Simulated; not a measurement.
# Barriers and T(E) in SiC/AlN/HfN, part 2 of 3

Is SiC/AlN/HfN a contact for electrons or for holes? The semiconductor is SiC zinc blende(111), undoped, with its far face capped by hydrogen, and the metal is HfN rock salt(111), with AlN wurtzite(0001) between them (whole bilayers). After relaxation the nearest pair at the metal is Hf–Al at 3.00 Å, at a slant. The common net has a side of 3.097 Å, which strains the semiconductor by +0.0 %, the layer between by -1.1 % and the metal by -3.3 %, against typed lattice constants near PBE's. The first steps treat the bulk crystals alone.

PBE DFT, plane waves, PAW files (the session's first sound run).

So far, transmission at the Fermi level (a spin, zone mean): step 5 (T(E) from the semiconductor into the metal, atomic planes …) 1.1e-4. Also channels of the lower lead: step 5 0.0278.

**6. T(E) from the semiconductor into the metal, atomic planes in the barrier 8, gap between the electrodes 12.54 Å**

System of this step: SiC/AlN/HfN. The cell holds 36 atoms: 7 C, 7 Si, 10 N, 4 Al, 7 Hf and 1 H. Cell: a = 3.097 Å, b = 3.097 Å, c = 59.699 Å, α = 90.0°, β = 90.0°, γ = 120.0°. Regions: left electrode, 14 atoms (7 C and 7 Si); barrier, 8 atoms (4 N and 4 Al); right electrode, 13 atoms (7 Hf and 6 N). Vacuum lies along c.

A thicker layer between them.

Input file input.yaml:

```yaml
crystal:
  lattice:
    - [3.097, 0.0, 0.0]
    - [-1.5485, 2.6820806755, 0.0]
    - [0.0, 0.0, 59.6986111193]
  atoms:
    - { symbol: C, position: [0.66666667, 0.33333333, 0.1356815485] }
    - { symbol: Si, position: [0.0, 0.0, 0.1462698909] }
    - { symbol: C, position: [0.0, 0.0, 0.178038856] }
    - { symbol: Si, position: [0.33333333, 0.66666667, 0.1886271984] }
    - { symbol: C, position: [0.33333333, 0.66666667, 0.2203961636] }
    - { symbol: Si, position: [0.66666667, 0.33333333, 0.230984506] }
    - { symbol: C, position: [0.66666667, 0.33333333, 0.2627534711] }
    - { symbol: Si, position: [0.0, 0.0, 0.2733418135] }
    - { symbol: C, position: [0.0, 0.0, 0.3051107787] }
    - { symbol: Si, position: [0.33333333, 0.66666667, 0.3156991211] }
    - { symbol: C, position: [0.33333333, 0.66666667, 0.3474680862] }
    - { symbol: Si, position: [0.66666667, 0.33333333, 0.3580564286] }
    - { symbol: C, position: [0.66666667, 0.33333333, 0.3901115668] }
    - { symbol: Si, position: [0.0, 0.0, 0.3998516005] }
    - { symbol: "N", position: [0.0, 0.0, 0.4302991872] }
    - { symbol: Al, position: [0.33333333, 0.66666667, 0.4415040466] }
    - { symbol: "N", position: [0.33333333, 0.66666667, 0.4728453521] }
    - { symbol: Al, position: [0.0, 0.0, 0.4840908385] }
    - { symbol: "N", position: [0.0, 0.0, 0.5154639759] }
    - { symbol: Al, position: [0.33333333, 0.66666667, 0.5266863371] }
    - { symbol: "N", position: [0.33333333, 0.66666667, 0.5580135235] }
    - { symbol: Al, position: [0.0, 0.0, 0.5696409469] }
    - { symbol: Hf, position: [0.33333333, 0.66666667, 0.6099888225] }
    - { symbol: "N", position: [0.66666667, 0.33333333, 0.633046469] }
    - { symbol: Hf, position: [0.0, 0.0, 0.6553390052] }
    - { symbol: "N", position: [0.33333333, 0.66666667, 0.6780795388] }
    - { symbol: Hf, position: [0.66666667, 0.33333333, 0.7008200724] }
    - { symbol: "N", position: [0.0, 0.0, 0.7235606059] }
    - { symbol: Hf, position: [0.33333333, 0.66666667, 0.7463011395] }
    - { symbol: "N", position: [0.66666667, 0.33333333, 0.769041673] }
    - { symbol: Hf, position: [0.0, 0.0, 0.7917822066] }
    - { symbol: "N", position: [0.33333333, 0.66666667, 0.8145227401] }
    - { symbol: Hf, position: [0.66666667, 0.33333333, 0.8372632737] }
    - { symbol: "N", position: [0.0, 0.0, 0.8600038072] }
    - { symbol: Hf, position: [0.33333333, 0.66666667, 0.8827443408] }
    - { symbol: H, position: [0.66666667, 0.33333333, 0.1172556592] }
kpoints:
  mp_grid: { grid: [12, 12, 1] }
scf:
  occupations: { method: fermi_dirac, width: 0.1 }
  max_iter: 150
hamiltonian:
  xc: pbe
efield:
  axis: 3
  dipole_correction: true
output:
  transmission:
    kmesh: [18, 18]
    e_range: [-2.5, 2.5]
    de: 0.05
    leads: [[5, 7], [28, 30]]
  dos: { projected: true, e_range: [-6, 5], de: 0.05 }
  write_potential: true
  write_density: true
  volumetric_format: npy
```

Command:

```sh
dft run input.yaml --threads 4 --pin off --max-ram 16384MiB --backend cpu --events-out ev --progress --plain --runs-dir out
```

Elapsed: 4 min, on 4 threads of Arm Neoverse V1, shared host; peak memory 3.3 GiB; 16 min of CPU time.

This step gave:

| Item | Value |
| --- | --- |
| free energy | -122294.4178 eV |
| Fermi energy | 11.81 eV |
| transmission at the Fermi level (a spin, zone mean) | 2.03e-5 |
| potential step in the lower lead | 124.6 meV |
| potential step in the upper lead | 29.1 meV |

One spin. The transmission, zone mean by energy, zero at the Fermi level:

```tsv
energy (eV)	transmission, zone mean
-2.400	1.3e-5
-2.200	7.7e-6
-2.000	1.1e-6
-1.800	0
-1.600	0
-1.400	0
-1.200	0
-1.000	0
-0.800	0
-0.600	0
-0.400	0
-0.200	0
0.000	2.0e-5
0.200	1.1e-4
0.400	3.1e-4
0.600	7.7e-4
0.800	0.00188
1.000	0.00463
1.200	0.00962
1.400	0.0147
1.600	0.0188
1.800	0.0310
2.000	0.0781
2.200	0.138
2.400	0.141
```

One spin. Open channels, zone mean against energy, zero at the Fermi level:

```tsv
energy (eV)	lower lead	upper lead
-2.400	0.787	0.324
-2.200	0.620	0.417
-2.000	0.435	0.417
-1.800	0.287	0.528
-1.600	0.0648	0.620
-1.400	0	0.694
-1.200	0	0.694
-1.000	0	0.864
-0.800	0	0.957
-0.600	0	1.07
-0.400	0	1.07
-0.200	0	1.09
0.000	0.0278	1.19
0.200	0.0648	1.35
0.400	0.120	1.52
0.600	0.176	1.5
0.800	0.213	1.57
1.000	0.306	1.59
1.200	0.343	1.57
1.400	0.361	1.63
1.600	0.472	1.67
1.800	0.565	1.69
2.000	0.602	1.67
2.200	0.639	1.79
2.400	0.843	1.99
```

Transmission over k1 and k2. At 0.0000 eV from the Fermi level.

Values in units of 1e-4, 12 rows by 16 columns, each cell a mean:
```
0.4 3.0 0.0 0.0 0.0 0.0 0.0 0.0 3.4 0.0 0.0 0.0 0.0 0.0 0.0 0.0
0.0 0.0 0.0 0.0 0.0 0.0 0.0 0.0 0.0 0.0 0.0 0.0 0.0 0.0 0.0 0.0
0.0 0.0 0.0 0.0 0.0 0.0 0.0 0.0 0.0 0.0 0.0 0.0 0.0 0.0 0.0 0.0
0.0 0.0 0.0 0.0 0.0 0.0 0.0 0.0 0.0 0.0 0.0 0.0 0.0 0.0 0.0 0.0
0.0 0.0 0.0 0.0 0.0 0.0 0.0 0.0 0.0 0.0 0.0 0.0 0.0 0.0 0.0 0.0
6.7 3.0 0.0 0.0 0.0 0.0 0.0 0.0 0.0 0.0 0.0 0.0 0.0 0.0 0.0 3.4
0.0 0.0 0.0 0.0 0.0 0.0 0.0 0.0 0.0 0.0 0.0 0.0 0.0 0.0 0.0 0.0
0.0 0.0 0.0 0.0 0.0 0.0 0.0 0.0 0.0 0.0 0.0 0.0 0.0 0.0 0.0 0.0
0.0 0.0 0.0 0.0 0.0 0.0 0.0 0.0 0.0 0.0 0.0 0.0 0.0 0.0 0.0 0.0
0.0 0.0 0.0 0.0 0.0 0.0 0.0 0.0 0.0 0.0 0.0 0.0 0.0 0.0 0.0 0.0
0.0 0.0 0.0 0.0 0.0 0.0 0.0 0.0 1.7 0.0 0.0 0.0 0.0 0.0 0.0 1.7
6.3 0.0 0.0 0.0 0.0 0.0 0.0 0.0 8.0 0.0 0.0 0.0 0.0 0.0 0.0 1.7
```
Columns: k1 (b1) from -0.5 to 0.444; rows upwards: k2 (b2) from -0.5 to 0.444.

Projected DOS an atom over height of the atomic layer and energy from the Fermi level. Layers: H C Si C Si C Si C Si C Si C Si C Si N Al N Al N Al N Al Hf N Hf N Hf N Hf N Hf N Hf N Hf; projections on atoms miss part of the total, and the computed bands can run out at the top of the range; a column is the mean of 3 neighbouring layers, the last of those left over.

Values in states/eV, 22 rows by 12 columns, each cell a mean:
```
0.21 0.20 0.20 0.15 0.22 0.19 0.18 0.45 0.60 0.99 0.56 0.73
0.23 0.23 0.30 0.25 0.28 0.15 0.26 0.40 0.62 1.02 0.68 0.99
0.28 0.29 0.31 0.26 0.40 0.23 0.34 0.49 0.54 0.83 0.51 1.01
0.23 0.30 0.41 0.30 0.28 0.21 0.41 0.56 0.52 0.79 0.53 0.79
0.17 0.13 0.16 0.21 0.33 0.35 0.39 0.48 0.50 0.85 0.54 0.93
0.13 0.15 0.18 0.16 0.28 0.41 0.24 0.37 0.46 0.53 0.33 0.78
0.04 0.09 0.10 0.11 0.15 0.18 0.09 0.35 0.30 0.42 0.32 0.52
0.03 0.08 0.09 0.10 0.15 0.10 0.03 0.40 0.31 0.49 0.28 0.52
0.01 0.04 0.06 0.05 0.10 0.06 0.01 0.23 0.28 0.38 0.25 0.43
0.00 0.01 0.02 0.03 0.06 0.03 0.01 0.19 0.23 0.35 0.23 0.65
0.00 0.00 0.01 0.02 0.06 0.03 0.01 0.22 0.15 0.33 0.23 0.62
0.00 0.00 0.00 0.00 0.00 0.00 0.01 0.28 0.14 0.28 0.21 0.54
0.01 0.01 0.00 0.00 0.00 0.00 0.01 0.29 0.15 0.21 0.11 0.27
0.14 0.14 0.07 0.05 0.00 0.00 0.02 0.60 0.13 0.14 0.13 0.48
0.22 0.41 0.28 0.29 0.04 0.01 0.03 0.47 0.16 0.09 0.08 0.14
0.29 0.58 0.39 0.48 0.10 0.01 0.02 0.23 0.08 0.09 0.07 0.07
0.34 0.64 0.42 0.64 0.27 0.06 0.16 0.40 0.04 0.05 0.06 0.03
0.33 0.63 0.46 0.64 0.42 0.27 0.47 0.48 0.20 0.18 0.24 0.11
0.32 0.61 0.49 0.57 0.44 0.64 0.85 0.59 0.54 0.39 0.53 0.38
0.32 0.60 0.47 0.60 0.52 0.85 0.56 0.45 0.77 0.59 0.71 0.64
0.32 0.44 0.33 0.50 0.43 0.87 0.42 0.52 1.45 1.12 1.44 1.06
0.36 0.35 0.35 0.42 0.39 0.76 0.31 0.38 1.27 1.13 1.40 0.86
```
Columns: height of the atomic layer (Å) from 7.94 to 51.3 (not evenly spaced); rows upwards: energy from the Fermi level (eV) from -6 to 5.

The semiconductor's channels close between -1.55 and -0.15 eV. In the worse lead the potential repeats within 125 meV, which the program flags as too much for a lead, so a field runs through the lead, as a polar stacking gives, or the lead is short. At one or more of this run's solves the program warned of density in the dipole ramp over its bound, where dipole, forces and levels can be off.

**7. T(E) from the semiconductor into the metal, atomic planes in the barrier 12, gap between the electrodes 17.63 Å**

System of this step: SiC/AlN/HfN. The cell holds 40 atoms: 7 C, 7 Si, 12 N, 6 Al, 7 Hf and 1 H. Cell: a = 3.097 Å, b = 3.097 Å, c = 64.783 Å, α = 90.0°, β = 90.0°, γ = 120.0°. Regions: left electrode, 14 atoms (7 C and 7 Si); barrier, 12 atoms (6 N and 6 Al); right electrode, 13 atoms (7 Hf and 6 N). Vacuum lies along c.

Input file input.yaml:

```yaml
crystal:
  lattice:
    - [3.097, 0.0, 0.0]
    - [-1.5485, 2.6820806755, 0.0]
    - [0.0, 0.0, 64.7830326633]
  atoms:
    - { symbol: C, position: [0.66666667, 0.33333333, 0.1250327388] }
    - { symbol: Si, position: [0.0, 0.0, 0.1347900673] }
    - { symbol: C, position: [0.0, 0.0, 0.1640656819] }
    - { symbol: Si, position: [0.33333333, 0.66666667, 0.1738230105] }
    - { symbol: C, position: [0.33333333, 0.66666667, 0.2030986251] }
    - { symbol: Si, position: [0.66666667, 0.33333333, 0.2128559536] }
    - { symbol: C, position: [0.66666667, 0.33333333, 0.2421315682] }
    - { symbol: Si, position: [0.0, 0.0, 0.2518888968] }
    - { symbol: C, position: [0.0, 0.0, 0.2811645114] }
    - { symbol: Si, position: [0.33333333, 0.66666667, 0.2909218399] }
    - { symbol: C, position: [0.33333333, 0.66666667, 0.3201974545] }
    - { symbol: Si, position: [0.66666667, 0.33333333, 0.3299547831] }
    - { symbol: C, position: [0.66666667, 0.33333333, 0.3594941108] }
    - { symbol: Si, position: [0.0, 0.0, 0.3684697092] }
    - { symbol: "N", position: [0.0, 0.0, 0.3965276521] }
    - { symbol: Al, position: [0.33333333, 0.66666667, 0.4068531111] }
    - { symbol: "N", position: [0.33333333, 0.66666667, 0.4357346304] }
    - { symbol: Al, position: [0.0, 0.0, 0.4460975278] }
    - { symbol: "N", position: [0.0, 0.0, 0.4750083807] }
    - { symbol: Al, position: [0.33333333, 0.66666667, 0.4853499678] }
    - { symbol: "N", position: [0.33333333, 0.66666667, 0.5142184762] }
    - { symbol: Al, position: [0.0, 0.0, 0.5245813736] }
    - { symbol: "N", position: [0.0, 0.0, 0.5534922265] }
    - { symbol: Al, position: [0.33333333, 0.66666667, 0.5638338136] }
    - { symbol: "N", position: [0.33333333, 0.66666667, 0.5927023219] }
    - { symbol: Al, position: [0.0, 0.0, 0.6034171804] }
    - { symbol: Hf, position: [0.33333333, 0.66666667, 0.6405983996] }
    - { symbol: "N", position: [0.66666667, 0.33333333, 0.6618463933] }
    - { symbol: Hf, position: [0.0, 0.0, 0.6823893256] }
    - { symbol: "N", position: [0.33333333, 0.66666667, 0.7033450946] }
    - { symbol: Hf, position: [0.66666667, 0.33333333, 0.7243008637] }
    - { symbol: "N", position: [0.0, 0.0, 0.7452566327] }
    - { symbol: Hf, position: [0.33333333, 0.66666667, 0.7662124017] }
    - { symbol: "N", position: [0.66666667, 0.33333333, 0.7871681707] }
    - { symbol: Hf, position: [0.0, 0.0, 0.8081239398] }
    - { symbol: "N", position: [0.33333333, 0.66666667, 0.8290797088] }
    - { symbol: Hf, position: [0.66666667, 0.33333333, 0.8500354778] }
    - { symbol: "N", position: [0.0, 0.0, 0.8709912468] }
    - { symbol: Hf, position: [0.33333333, 0.66666667, 0.8919470159] }
    - { symbol: H, position: [0.66666667, 0.33333333, 0.1080529841] }
kpoints:
  mp_grid: { grid: [12, 12, 1] }
scf:
  occupations: { method: fermi_dirac, width: 0.1 }
  max_iter: 150
hamiltonian:
  xc: pbe
efield:
  axis: 3
  dipole_correction: true
output:
  transmission:
    kmesh: [18, 18]
    e_range: [-2.5, 2.5]
    de: 0.05
    leads: [[5, 7], [32, 34]]
  dos: { projected: true, e_range: [-6, 5], de: 0.05 }
  write_potential: true
  write_density: true
  volumetric_format: npy
```

The job ended after 4.8 min (4 threads; peak memory 3.7 GiB; 19 min of CPU time).

One spin. Table of transmission, zone mean by energy, zero at the Fermi level:

```tsv
energy (eV)	transmission, zone mean
-2.400	1.4e-7
-2.200	9.8e-8
-2.000	2.2e-8
-1.800	0
-1.600	0
-1.400	0
-1.200	0
-1.000	0
-0.800	0
-0.600	0
-0.400	0
-0.200	0
0.000	6.8e-7
0.200	3.8e-6
0.400	1.1e-5
0.600	3.4e-5
0.800	1.0e-4
1.000	3.3e-4
1.200	9.9e-4
1.400	0.00252
1.600	0.00600
1.800	0.00842
2.000	0.0358
2.200	0.0679
2.300	0.0726
2.400	0.0635
2.450	0.106
```

The semiconductor's channels close between -1.55 and -0.15 eV. In the worse lead the potential repeats within 124 meV, which the program flags as too much for a lead, so a field runs through the lead, as a polar stacking gives, or the lead is short. At one or more of this run's solves the program warned of density in the dipole ramp over its bound, where dipole, forces and levels can be off.

**8. The series together**

Times are for 4 threads of Arm Neoverse V1, shared host. Results by setting:

```tsv
no.	gap between the electrodes (Å)	potential step in the lower lead (meV)	time	memory (GiB)
1	7.46	127.5	3.5 min	2.9
2	12.54	124.6	4 min	3.3
3	17.63	123.6	4.8 min	3.7
```

The runs together. Transmission, zone mean against energy, zero at the Fermi level:

```tsv
energy (eV)	7.46	12.54	17.63
-2.400	0.00137	1.3e-5	1.4e-7
-2.200	8.6e-4	7.7e-6	9.8e-8
-2.000	2.0e-4	1.1e-6	2.2e-8
-1.800	0	0	0
-1.600	0	0	0
-1.400	0	0	0
-1.200	0	0	0
-1.000	0	0	0
-0.800	0	0	0
-0.600	0	0	0
-0.400	0	0	0
-0.200	0	0	0
0.000	1.1e-4	2.0e-5	6.8e-7
0.200	3.9e-4	1.1e-4	3.8e-6
0.400	0.00140	3.1e-4	1.1e-5
0.600	0.00354	7.7e-4	3.4e-5
0.800	0.00920	0.00188	1.0e-4
1.000	0.0263	0.00463	3.3e-4
1.200	0.0556	0.00962	9.9e-4
1.400	0.0657	0.0147	0.00252
1.600	0.0802	0.0188	0.00600
1.800	0.0855	0.0310	0.00842
2.000	0.0912	0.0781	0.0358
2.200	0.0940	0.138	0.0679
2.400	0.186	0.141	0.0635
```

(Part 2 of 3 ends here.)

[Logs are printed without paths, hosts, clocks, repeated set-up lines and the standing remarks that a program may print on its own settings, such as how far it seeks lower states.]

[Hosts, paths, dates, database ids (printed as entryN), source tags and the programs' standing remarks are cut or masked in the printed files.]
